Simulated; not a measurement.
# Electron–phonon scattering in CuPd in the L11 ordering

Aim: how strongly do electrons couple to phonons in CuPd in the L11 ordering, and what resistivity does that give?

Calculated with an electronic-structure code; DFT PBEsol, scalar-relativistic, plane waves, PAW.

The structure was built from a prototype and need not be the compound's stable phase.

**1. Set-up**

It takes space group R-3m (No. 166, trigonal). Conventional cell: a = 2.655 Å, b = 2.655 Å, c = 13.008 Å, α = 90.00°, β = 90.00°, γ = 120.00°. Nearest to Cu lie 6 Cu at 2.66 Å and 6 Pd at 2.66 Å. Pd has 6 Cu at 2.66 Å and 6 Pd at 2.66 Å nearest. Farther neighbours are not listed.

As a file:

```cif
data_structure
_symmetry_space_group_name_H-M 'R-3m:H'
_symmetry_Int_Tables_number 166
_cell_length_a 2.6553
_cell_length_b 2.6553
_cell_length_c 13.0085
_cell_angle_alpha 90.000
_cell_angle_beta 90.000
_cell_angle_gamma 120.000
_cell_volume 79.43
loop_
_atom_site_label
_atom_site_type_symbol
_atom_site_symmetry_multiplicity
_atom_site_Wyckoff_symbol
_atom_site_fract_x
_atom_site_fract_y
_atom_site_fract_z
_atom_site_occupancy
Cu1 Cu 3 a 0.00000 0.00000 0.00000 1
Pd1 Pd 3 b 0.66667 0.33333 0.83333 1
```

**2. Relaxation**

Lattice constant and positions set the bands and the force constants, so the cell is relaxed first.

The input, input.yaml:

```yaml
crystal:
  lattice:
    - [3.75522, 1.87761, 1.87761]
    - [1.87761, 3.75522, 1.87761]
    - [1.87761, 1.87761, 3.75522]
  atoms:
    - { symbol: Cu, position: [0.0, 0.0, 0.0] }
    - { symbol: Pd, position: [0.5, 0.5, 0.5] }
kpoints:
  mp_grid: { grid: [12, 12, 12] }
hamiltonian:
  xc: pbesol
scf:
  occupations: { method: gaussian, width: 0.1 }
output:
  forces: true
  stress: true
  eigenvalues: true
  write_density: true
  write_potential: true
  elf: true
  volumetric_format: npy
relax:
  adjacent_minimum: "off"
  f_tol: 0.005
  max_steps: 80
  cell: { stress_tol: 0.05 }
```

Started as:

```bash
$ dft run input.yaml --threads 4 --pin off --max-ram 8192MiB --backend cpu --events-out ev --progress --plain --runs-dir out
```

Then come: relaxing tightly for phonons; phonons by linear response: q 2×2×2, k 8×8×8; coupling and resistivity: q 2×2×2, k 8×8×8, scattering 12×12×12; coupling and resistivity: q 3×3×3, k 9×9×9, scattering 18×18×18; resistivity: phonons at a Fermi–Dirac width of 0.0259 eV. Settings of the main run: cutoff 420 eV, 9×9×9 k-mesh, Methfessel-Paxton occupations, smearing width 0.2 eV, 18×18×18 scattering mesh, 3×3×3 q-mesh.

What does the calculation give for the resistivity at 300 K and change between its two finest scattering meshes?

On the last rung that gave a resistivity at the base settings (q 3×3×3, k 9×9×9, scattering 18×18×18), CuPd in the L11 ordering has λ = 0.11 and a phonon-limited resistivity of 2.67 μΩ cm at 300 K. The coupling constant from the curve is λ = 0.11; modes below 20.5 meV give half. The coupling is weak (λ = 0.11), so phonons raise the electrons' mass at the Fermi surface by about 11 %.

| Item | Value |
| --- | --- |
| run | PBEsol, q 3×3×3, k 9×9×9, scattering 18×18×18 |
| coupling constant λ | 0.111 |
| log mean phonon energy ħω_log | 18.1 meV |
| resistivity at 300 K | 2.67 μΩ cm |
| Drude plasma energy | 6.60 eV |
| resistivity times mean free path | 8.79 × 10⁻¹⁶ Ω m² |
| change between its two finest scattering meshes | λ 3 %, resistivity at 300 K 15 % |

Values of ρ(T) under 50 K rest on the softest modes, mostly interpolated ones, and are the least sure of the table. The high-temperature form ρ = 2π k_B T λ_tr/(ħ ε₀ ω_p²) gives 3.11 μΩ cm along x at 300 K, against 2.67 from the Boltzmann equation. Ziman's lowest order at 300 K, 2.93, lies between: the step down to it comes mostly from the finite phonon energies, and the full solution lies lower still, since it lets the current shift to the states that scatter least. The three lowest branches give 53 % of λ. By the run's own test, which takes the component that moves most, the resistivity at 300 K moves by 15 % between its two finest scattering meshes, so it is not converged. In the run quoted no mode is imaginary at the wavevectors of the 3×3×3 mesh; wavevectors off that mesh are interpolated. Only scattering by harmonic phonons counts; impurities, grain boundaries and thermal expansion are left out. The structure was built by hand as an ordered model, and its stability against other phases was not tested.

Wall times in the study that this comes from, which may hold more runs than are used here (PBEsol, CuPd, 2 atoms, cutoff 420 eV), all on 4 threads of Arm Neoverse V2, shared host:

| run | k-mesh | q-mesh | dense mesh | runs | wall time |
| --- | --- | --- | --- | --- | --- |
| cell relaxation | 12×12×12 | – | – | 2 | 7.2 to 9.8 s each |
| DFPT phonons | 8×8×8 | 2×2×2 | – | 1 | 52 s |
| DFPT phonons and electron-phonon coupling | 8×8×8 | 2×2×2 | 12×12×12 | 1 | 2.1 min |
| DFPT phonons and electron-phonon coupling | 9×9×9 | 3×3×3 | 18×18×18 | 1 | 14 min |
| DFPT phonons and electron-phonon coupling (stopped at its time limit) | 9×9×9 | 3×3×3 | 18×18×18 | 1 | 17 min |

[Logs are printed without paths, hosts, clocks, repeated set-up lines and the standing remarks that a program may print on its own settings, such as how far it seeks lower states.]

[Hosts, paths, dates, database ids (printed as entryN), source tags and the programs' standing remarks are cut or masked in the printed files.]
